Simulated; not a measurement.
# BP (honeycomb bilayer): band edges against the vacuum level

Aim: where the band edges of BP (honeycomb bilayer) lie below the vacuum, level by level.

Method: density functionals and G0W0, plane waves, PAW, Coulomb interaction cut off across the vacuum.

**1. Starting point**

The cell holds 4 atoms: 2 B and 2 P. Its edges and angles: a = 3.191 Å, b = 3.191 Å, c = 30.600 Å, α = 90.0°, β = 90.0°, γ = 120.0°. Regions: layer 1 (BP-hc), 2 atoms (1 B and 1 P); layer 2 (BP-hc), 2 atoms (1 B and 1 P). Vacuum lies along c.

The structure was relaxed with PBEsol-D3(BJ). The runs that relaxed it are not among those shown. The Coulomb interaction is cut off across the vacuum.

**2. PBEsol, 9×9×1 mesh**

The cheap functional maps the bands first; the places of the edges decide which points the dearer methods must see.

This step: DFT, PBEsol, plane waves, PAW; PAW set soft_1.

input.yaml reads:

```yaml
crystal:
  lattice:
    - [3.1908622523, 0.0, 0.0]
    - [-1.5954311262, 2.7633677705, 0.0]
    - [0.0, 0.0, 30.6]
  atoms:
    - { symbol: B, position: [0.3333333333, 0.6666666667, 0.4395685504] }
    - { symbol: P, position: [0.6666666667, 0.3333333333, 0.4399231352] }
    - { symbol: B, position: [0.0, 0.0, 0.5604314496] }
    - { symbol: P, position: [0.6666666667, 0.3333333333, 0.5600768648] }
  periodic: [true, true, false]
kpoints:
  mp_grid: { grid: [9, 9, 1] }
  band_path:
    path:
      - [0, 0, 0]
      - [0.5, 0, 0]
      - [0.3333333333333, 0.3333333333333, 0]
      - [0, 0, 0]
    npoints: 10
hamiltonian:
  xc: pbesol
  pseudopotentials: { kind: paw, paw: { folder: soft_1 }, xc_functional: pbe }
scf:
  occupations: { method: fermi_dirac, width: 0.02 }
  n_extra_bands: 5
output:
  eigenvalues: true
  write_density: true
  write_potential: true
  elf: true
  volumetric_format: npy
```

Command:

```sh
$ dft run input.yaml --threads 4 --pin off --max-ram 17510MiB --backend cpu --events-out ev --progress --plain --runs-dir out
```

Numbers of over 12 decimals in the logs are rounded to 6 here.

The log of the run:

```text
scf.n_extra_bands = 5 over 8 filled bands (N_el = 16.0): the run solves 13 bands
Engine: dft, x86_64-unknown-linux-gnu
Pseudopotentials: kind: paw
Pseudopotential: B, paw, valence charge 3, recommended cutoff 420 eV (normal), soft_1/B.paw
Pseudopotential: P, paw, valence charge 5, recommended cutoff 420 eV (normal), soft_1/P.paw
Functional definition: PBEsol
  exchange = pbesol_x
  correlation = pbesol_c
Crystal: 4 atoms, lattice volume = 269.816 Å³
Basis set: ecut = 420 eV, 5299 PW (Γ)
Bands: 13, of which v1, the nominal top of the filled ones, is band 8 counted from 1 (7 counted from 0)
Symmetry: 12 space group operations
Space group: P-3m1 (ITA 164), of the structure as read, at distance tolerance 6.5e-5 Å
k-points: 12 of 81
Non-local potential: B, projectors of the file, l = 0: 2, l = 1: 2, l = 2: 1
Non-local potential: P, projectors of the file, l = 0: 2, l = 1: 2, l = 2: 1
PAW form: soft (Blöchl's): semilocal exchange-correlation on the pseudo side does not see the compensation charge
PAW frozen core: B, regenerated for the run's functional, and the local potential with it (the file was generated under x = pbe(κ = 0.804, μ = 0.219515), c = pbe(β = 0.066725))
PAW frozen core: P, regenerated for the run's functional, and the local potential with it (the file was generated under x = pbe(κ = 0.804, μ = 0.219515), c = pbe(β = 0.066725))
PAW one-centre angular grid: B, 110 points (default); XC on 64 Gauss nodes
PAW one-centre angular grid: P, 110 points (default); XC on 64 Gauss nodes
Initial density: superposition of atomic densities (neutral atoms: chi_scale 0, normalization atom)
Initial wavefunctions: pseudopotential atomic-orbital guess
Functional: x = pbesol(κ = 0.804, μ = 0.123457), c = pbesol(β = 0.046)
SCF iter   1: F=—  HF=-1786.929240 eV  |F-HF|=—  |Δ(HF+E_count)|=         —  Δρ=3.92e-2  dr2=4.88e0  ethr=3.10e-3  ⟨swp⟩=14.1  Hψ=2002  notcnv=0
preconditioner: auto → LDOS  [metal: Δε(μ)=0.000 eV  Ē_g=10.769 eV  σ=0.020 eV  W_gap=0.00  n_scr=16 (ndim 8)  ℏωp=9.0 eV  f_vac=0.712  D(μ)=1.23/eV (n_scr^D=8)  β→1.0]
SCF iter   2: F=—  HF=-1785.527116 eV  |F-HF|=—  |Δ(HF+E_count)|=    1.40e0  Δρ=1.98e-2  dr2=1.25e0  ethr=3.10e-3  ⟨swp⟩=5.6  Hψ=596  notcnv=0  defer=12
preconditioner: auto → none  [insulator: Δε(μ)=0.874 eV  Ē_g=10.298 eV  σ=0.020 eV  W_gap=1.00  n_scr=16 (ndim 8)  ℏωp=9.0 eV  f_vac=0.725  D(μ)=0.00/eV (n_scr^D=0)  ε∞_Penn≈1.8  β→0.5]
SCF iter   3: F=—  HF=-1785.241134 eV  |F-HF|=—  |Δ(HF+E_count)|=   2.86e-1  Δρ=2.61e-3  dr2=2.05e-2  ethr=3.10e-3  ⟨swp⟩=3.9  Hψ=466  notcnv=0  defer=10
SCF iter   4: F=—  HF=-1785.247061 eV  |F-HF|=—  |Δ(HF+E_count)|=   5.93e-3  Δρ=1.04e-3  dr2=7.84e-3  ethr=1.28e-4  ⟨swp⟩=4.2  Hψ=407  notcnv=0  defer=10
SCF iter   5: F=—  HF=-1785.247875 eV  |F-HF|=—  |Δ(HF+E_count)|=   8.14e-4  Δρ=5.63e-4  dr2=2.69e-3  ethr=4.90e-5  ⟨swp⟩=4.2  Hψ=362  notcnv=0  defer=10
SCF iter   6: F=—  HF=-1785.247909 eV  |F-HF|=—  |Δ(HF+E_count)|=   3.47e-5  Δρ=2.41e-4  dr2=4.96e-4  ethr=1.68e-5  ⟨swp⟩=3.1  Hψ=250  notcnv=0  defer=10
SCF iter   7: F=—  HF=-1785.247998 eV  |F-HF|=—  |Δ(HF+E_count)|=   8.82e-5  Δρ=4.22e-5  dr2=3.78e-6  ethr=3.10e-6  ⟨swp⟩=3.7  Hψ=318  notcnv=0  defer=10
SCF iter   8: F=—  HF=-1785.248018 eV  |F-HF|=—  |Δ(HF+E_count)|=   2.03e-5  Δρ=1.35e-5  dr2=5.43e-7  ethr=2.36e-8  ⟨swp⟩=3.8  Hψ=347  notcnv=0  defer=10
SCF iter   9: F=—  HF=-1785.248018 eV  |F-HF|=—  |Δ(HF+E_count)|=   4.28e-7  Δρ=3.79e-6  dr2=1.33e-7  ethr=6.25e-10  ⟨swp⟩=14.1  Hψ=1199  notcnv=0
SCF iter  10: F=-1785.248018 eV  HF=-1785.248018 eV  |F-HF|=4.41e-9  |Δ(HF+E_count)|=   2.19e-8  Δρ=1.20e-6  dr2=7.61e-9  ethr=6.25e-10  ⟨swp⟩=2.8  Hψ=349  notcnv=0
SCF 1 converged in 10 iterations: F = -1785.248018 eV  dr2 = 7.61e-9
[...]
NSCF: frozen V_eff on 31 k-points
WARN: The output density's exchange-correlation potential varies sharply where the density is thin. Do not read a vacuum level from v_tot or v_xc, or from such a field of the output density. On a cell that repeats whose density bears no net charge and no dipole along the vacuum's axis use v_es (v_loc + v_h of the components); under efield.dipole_correction with no amplitude use v_es + v_field, which holds any externa [...]
SCF converged after 10 iterations
Free energy (F): -1785.248018 eV
Harris-Foulkes:  -1785.248018 eV  (|F-HF|=4.41e-9)
Internal energy: -1785.247981 eV  (E = F + TS)
E sigma→0 (E₀):  -1785.248000 eV
Entropy (-TS):   -0.000037 eV (-0.009 meV/atom)
Fermi energy:    -4.515102 eV
--- Per-component energies (eV) ---
  E_band       = -179.981221
  E_kinetic    = 236.298145
  E_local      = -14581.505872  (includes V_loc(G=0)·N_el)
  E_nonlocal   = 81.861553
  E_hartree    = 7150.811838
  E_xc         = -208.495579
  E_vxc        = -197.555474  (∫ρ·V_xc dr)
  E_paw        = -1236.723169  (= ΣΔE_a)
  E_vpaw       = -20.707785  (= ΣTr[D̂ρ^β])
  E_aug_tail   = 0.000012  (compensation charges beyond the density's cutoff)
  E_ewald      = 6772.383478
  E_core_change = 0.121614  (= ΣΔE_core)
  E_smearing   = -0.000037  (= −TS)
  E_closure    = 0.000000  (closes the sum)
  Σ components = -1785.248018   (vs F -1785.248018, Δ=0.00e0)
--- Band table (eV; the first three rows and the last of 12) ---
  k-point 0: bands = [... 4 lower, -6.8184, -6.8184, -6.7917, -6.7917, -1.4401 (-1.4401°), -0.5602, -0.5194, -0.5194, ... 1 higher]
  k-point 1: bands = [... 4 lower, -7.7456, -7.6855, -7.1833, -7.1360, -1.2772 (-1.2772°), -0.8344 (-0.8345°), -0.7943 (-0.7943°), -0.3091, ... 1 higher]
  k-point 2: bands = [... 4 lower, -9.2214, -8.0216, -7.8913, -7.8269, -1.6060, -1.3975, -0.4642 (-0.4643°), 0.1869, ... 1 higher]
  k-point 11: bands = [... 4 lower, -11.5742, -11.5742, -5.7713, -4.6341, -4.3822, -4.3822, 1.1112, 1.1112, ... 1 higher]
  ° read free of the cell's end (the report's vacuum.weakly_bound_levels)
```

The job ended after 1.4 s (4 threads of Intel Xeon 6975P-C (Granite Rapids), shared host; peak memory 0.55 GiB; 4.8 s of CPU time).

Numbers from this step:

```
filled bands                    : 8
gap                             : 0.2519 eV
valence top at                  : K
conduction bottom at            : K
least direct gap                : 0.2519 eV
cell height                     : 30.60 Å
thickness between outer atoms   : 3.698 Å
ionisation potential (top face) : 4.634 eV
electron affinity (top face)    : 4.382 eV
```

The gap is direct, at (0.333, 0.333, 0.000).

Table of planar mean of the electrostatic potential energy by height above the sheet's middle:

| height above the sheet's middle (Å) | planar mean of the electrostatic potential energy (eV) |
| --- | --- |
| -5.5 | -0.00103 |
| -5.0 | -0.00501 |
| -4.5 | -0.0238 |
| -4.0 | -0.111 |
| -3.5 | -0.515 |
| -3.0 | -2.31 |
| -2.5 | -9.96 |
| -2.0 | -22.0 |
| -1.5 | -18.8 |
| -1.0 | -5.82 |
| -0.5 | -1.39 |
| 0.0 | -0.538 |
| 0.5 | -1.39 |
| 1.0 | -5.82 |
| 1.5 | -18.8 |
| 2.0 | -22.0 |
| 2.5 | -9.96 |
| 3.0 | -2.31 |
| 3.5 | -0.515 |
| 4.0 | -0.111 |
| 4.5 | -0.0238 |
| 5.0 | -0.00501 |
| 5.5 | -0.00103 |

**3. HSE06, 6×6×1 mesh**

HSE06 mixes in a quarter of exact exchange at short range. Exchange couples all pairs of k points, which makes a full band path dear, so levels are read on the mesh and at chosen points.

This step: DFT, HSE06, plane waves, PAW; PAW set soft_1.

input.yaml reads:

```yaml
crystal:
  lattice:
    - [3.1908622523, 0.0, 0.0]
    - [-1.5954311262, 2.7633677705, 0.0]
    - [0.0, 0.0, 30.6]
  atoms:
    - { symbol: B, position: [0.3333333333, 0.6666666667, 0.4395685504] }
    - { symbol: P, position: [0.6666666667, 0.3333333333, 0.4399231352] }
    - { symbol: B, position: [0.0, 0.0, 0.5604314496] }
    - { symbol: P, position: [0.6666666667, 0.3333333333, 0.5600768648] }
  periodic: [true, true, false]
kpoints:
  mp_grid: { grid: [6, 6, 1] }
  band_path:
    path: [[0.0, 0.0, 0.0], [0.5, 0.0, 0.0], [0.3333333333, 0.3333333333, 0.0]]
    npoints: 1
hamiltonian:
  xc: hse06
  pseudopotentials: { kind: paw, paw: { folder: soft_1 } }
scf:
  occupations: { method: fixed }
  n_extra_bands: 5
output:
  eigenvalues: true
```

The log of the run:

```text
[...]
davidson cushion auto → on  (no smearing: the cushion is to keep the highest requested band from converging to the state above it; pin scf.eigensolver.cushion to override)
Crystal: 4 atoms, lattice volume = 269.816 Å³
Basis set: ecut = 420 eV, 5299 PW (Γ)
Bands: 13, of which v1, the nominal top of the filled ones, is band 8 counted from 1 (7 counted from 0)
[... 1 set-up line left out ...]
[...]
k-points: 7 of 36
[...]
iter 1 solved again at ethr=3.22e-2 eV; its pass at ethr=1.00e-1 eV (dr2=5.14e0 eV) is discarded
[...]
SCF iter   6: F=—  HF=-1823.271174 eV  |F-HF|=—  |Δ(HF+E_count)|=   1.16e-3  Δρ=1.46e-4  dr2=6.75e-5  ethr=5.48e-7  ⟨swp⟩=5.1  Hψ=596  notcnv=0  defer=3
[...]
NSCF: frozen V_eff on 3 k-points
hybrid SCF converged: 2 outer / 9 inner (+7 warm-up), last move |dexx| = 1.71e-7 eV, tail = 1.37e-7 eV
Stability not checked: this state was not tested for a lower state beside it, because the functional holds exact exchange (a hybrid, or Hartree-Fock), whose exchange loop this test does not read (fock_operator; see scf.lower_state_search)
Free energy (F): -1824.414155 eV
Frozen-core exchange: fock
[...]
Internal energy: -1824.414155 eV  (E = F + TS)
E sigma→0 (E₀):  -1824.414155 eV
Fermi energy:    -4.830926 eV
[...]
--- Band table (eV; the first three rows and the last of 7) ---
  k-point 0: bands = [... 4 lower, -7.5379, -7.5379, -7.5082, -7.5082, -1.2169, -0.4853, 0.1137, 0.1137, ... 1 higher]
  k-point 1: bands = [... 4 lower, -9.4409, -9.1049, -8.2938, -8.2326, -0.8546, -0.5124, -0.4490, 0.0614, ... 1 higher]
  k-point 2: bands = [... 4 lower, -9.3560, -9.2786, -8.8564, -7.6111, -1.7314, -1.5558, -1.2950, -0.6999, ... 1 higher]
  k-point 6: bands = [... 4 lower, -12.6275, -12.6275, -6.0858, -4.8309, -4.1874, -4.1874, 1.6452, 1.6452, ... 1 higher]
  the weakly bound empty levels are not read free of the cell's end (exact_exchange)
```

Run time: 18 s. Hardware: 4 threads; peak memory 2.7 GiB.

This step gave:

```yaml
gap: 0.6436 eV
valence_top_at: K
conduction_bottom_at: K
least_direct_gap: 0.6436 eV
cell_height: 30.60 Å
thickness_between_outer_atoms: 3.698 Å
ionisation_potential_top_face: 4.831 eV
electron_affinity_top_face: 4.187 eV
exact_exchange_fraction: 0.25
```

The gap stands +0.39 eV against PBEsol.

**4. G0W0@PBEsol, 168 bands, 6×6×1 mesh**

G0W0 replaces the xc potential by the self-energy, built once from these orbitals. Only a window of levels is corrected, while the sums run over the empty bands that the input names. This step takes PAW set soft_1 files.

This step: G0W0 on PBEsol, plane waves, PAW; PAW set soft_1.

Edit input.yaml of step 3 so:

```diff
@@ -13,12 +13,12 @@
   mp_grid: { grid: [6, 6, 1] }
-  band_path:
-    path: [[0.0, 0.0, 0.0], [0.5, 0.0, 0.0], [0.3333333333, 0.3333333333, 0.0]]
-    npoints: 1
 hamiltonian:
-  xc: hse06
-  pseudopotentials: { kind: paw, paw: { folder: soft_1 } }
+  xc: pbesol
+  pseudopotentials: { kind: paw, paw: { folder: soft_1 }, xc_functional: pbe }
 scf:
   occupations: { method: fixed }
-  n_extra_bands: 5
-output:
-  eigenvalues: true
+gw:
+  n_empty_bands: 160
+  ecut_chi: 41
+  qp_bands: [v2, c2]
+  qp_kpoints: band_edges
+  screening: { model: contour_deformation }
```

The log of the run:

```text
[...]
Crystal: 4 atoms, lattice volume = 269.816 Å³
Basis set: ecut = 420 eV, 5299 PW (Γ)
Bands: 12, of which v1, the nominal top of the filled ones, is band 8 counted from 1 (7 counted from 0)
[... 1 set-up line left out ...]
[...]
k-points: 7 of 36
[...]
5    10     -2.8809    -7.7222    -3.7969   -11.9573  0.5504    -2.5586    -2.4427  root ?
     6     7     -5.7657   -13.5810     1.2166   -12.4173  0.5269    -5.7121    -5.7128  root ?
     6     8     -4.6271   -13.7432     0.7126   -13.2459  0.6088    -4.4186    -4.4118  root
     6     9     -4.3949    -7.5789    -3.1722   -11.0494  0.5937    -4.0710    -4.0966  root ?
     6    10     -4.3949    -7.5789    -3.1722   -11.0494  0.5937    -4.0710    -4.0966  root ?
[key lines of the parts left out:]
SCF converged after 9 iterations
Free energy (F): -1785.219919 eV
Fermi energy:    -4.627129 eV
```

The job ended after 6.9 s (4 threads; peak memory 0.9 GiB; 25 s of CPU time).

Numbers from this step:

```yaml
bands_summed: 168
plane_waves_in_the_screening_matrix: 169
g0w0_gap_on_the_mesh: 0.3152 eV
k_of_the_valence_top: 0.3333, 0.3333, 0
k_of_the_conduction_bottom: 0.3333, 0.3333, 0
starting_gap_on_the_mesh: 0.2322 eV
least_direct_g0w0_gap_on_the_computed_points: 0.3152 eV
```

The gap on the mesh goes from 0.23 eV to 0.32 eV, a correction of +0.08 eV. The program marks an edge row as in doubt. Between the two edge states, bare exchange in place of the xc potential would open the gap by 3.97 eV, and correlation takes back 3.88 eV.

**5. G0W0@PBEsol, 405 bands, 6×6×1 mesh**

Another rung: the empty bands reach about as high as the screening cutoff, so the two stay in balance.

Edit input.yaml of step 4 so:

```diff
@@ -18,5 +18,6 @@
   occupations: { method: fixed }
+  convergence: { dr2_threshold: 1.0e-10 }
 gw:
-  n_empty_bands: 160
-  ecut_chi: 41
+  n_empty_bands: 397
+  ecut_chi: 75.0
   qp_bands: [v2, c2]
```

The log of the run:

```text
[...]
Crystal: 4 atoms, lattice volume = 269.816 Å³
Basis set: ecut = 420 eV, 5299 PW (Γ)
Bands: 12, of which v1, the nominal top of the filled ones, is band 8 counted from 1 (7 counted from 0)
[... 1 set-up line left out ...]
[...]
k-points: 7 of 36
[...]
3    10     -3.4637    -7.2035    -3.9476   -11.2500  0.5619    -3.3628    -3.3648  root ?
     6     7     -5.7657   -13.5810     1.0399   -12.4173  0.5541    -5.8925    -5.8895  root ?
     6     8     -4.6271   -13.7432     0.4654   -13.2460  0.6024    -4.6590    -4.6589  root
     6     9     -4.3949    -7.5789    -3.3739   -11.0494  0.5891    -4.2964    -4.2984  root ?
     6    10     -4.3949    -7.5789    -3.3739   -11.0494  0.5891    -4.2964    -4.2984  root ?
[key lines of the parts left out:]
SCF converged after 11 iterations
Free energy (F): -1785.219919 eV
Fermi energy:    -4.627123 eV
```

Wall time 25 s (4 threads); peak memory 2.1 GiB; 97 s of CPU time.

This step gave:

| Quantity | Value |
| --- | --- |
| bands summed | 405 |
| plane waves in the screening matrix | 379 |
| G0W0 gap on the mesh | 0.3606 eV |
| k of the valence top | 0.3333, 0.3333, 0 |
| k of the conduction bottom | 0.3333, 0.3333, 0 |
| starting gap on the mesh | 0.2322 eV |
| least direct G0W0 gap on the computed points | 0.3606 eV |

Against the run with 6×6×1 mesh, 160 empty bands, screening to 41 eV, PAW set soft_1 files, the gap moves by +0.05 eV.

**6. Edges on one scale**

Energies in eV below the vacuum level of the top face. Times are wall times on 4 threads of Intel Xeon 6975P-C (Granite Rapids), shared host, good to a factor of about two.

| level | mesh | ionisation potential | electron affinity | difference | time |
| --- | --- | --- | --- | --- | --- |
| PBEsol | 9×9×1 | 4.63 | 4.38 | 0.25 | 1.4 s |
| HSE06 | 6×6×1 | 4.83 | 4.19 | 0.64 | 18 s |
| G0W0@PBEsol, 168 bands | 6×6×1 | 4.41 | 4.10 | 0.32 | 6.9 s |
| G0W0@PBEsol, 405 bands | 6×6×1 | 4.66 | 4.30 | 0.36 | 25 s |

**7. Summary of results**

```
PBEsol                                           : IP 4.63 eV, EA 4.38 eV
HSE06                                            : IP 4.83 eV, EA 4.19 eV
G0W0@PBEsol, 405 bands (short of the band limit) : IP 4.66 eV, EA 4.30 eV
estimated G0W0 limit                             : IP 4.83 eV, EA 4.44 eV
known limits                                     : not at the basis limit; coarse mesh for a sheet
```

What this shows: From 168 to 405 bands the ionisation potential grows by +0.25 eV while the gap changes by +0.05 eV. A line in one over the bands estimates limits of 4.83 eV and 4.44 eV. Absolute G0W0 levels, the valence edge above all, usually converge more slowly with bands than the gap, and all values hold for this one mesh. The mesh in the plane is coarse for a sheet; gap and any exciton binding can still move on denser ones. The program marks a band-edge row as in doubt, so the gap is less sure than its digits.

[Paths, hosts, dates, memory and timing lines, banners, echoed tables and standing remarks are left out of the program output.]

[Logs are printed without paths, hosts, clocks, repeated set-up lines and the standing remarks that a program may print on its own settings, such as how far it seeks lower states.]

[Runs of the session that timed out or met a known fault of the program may be left out.]

[Cells called generated may have been cut or substituted from an entry of the Crystallography Open Database or the Materials Project.]

[Hosts, paths, dates, database ids (printed as entryN), source tags and the programs' standing remarks are cut or masked in the printed files.]
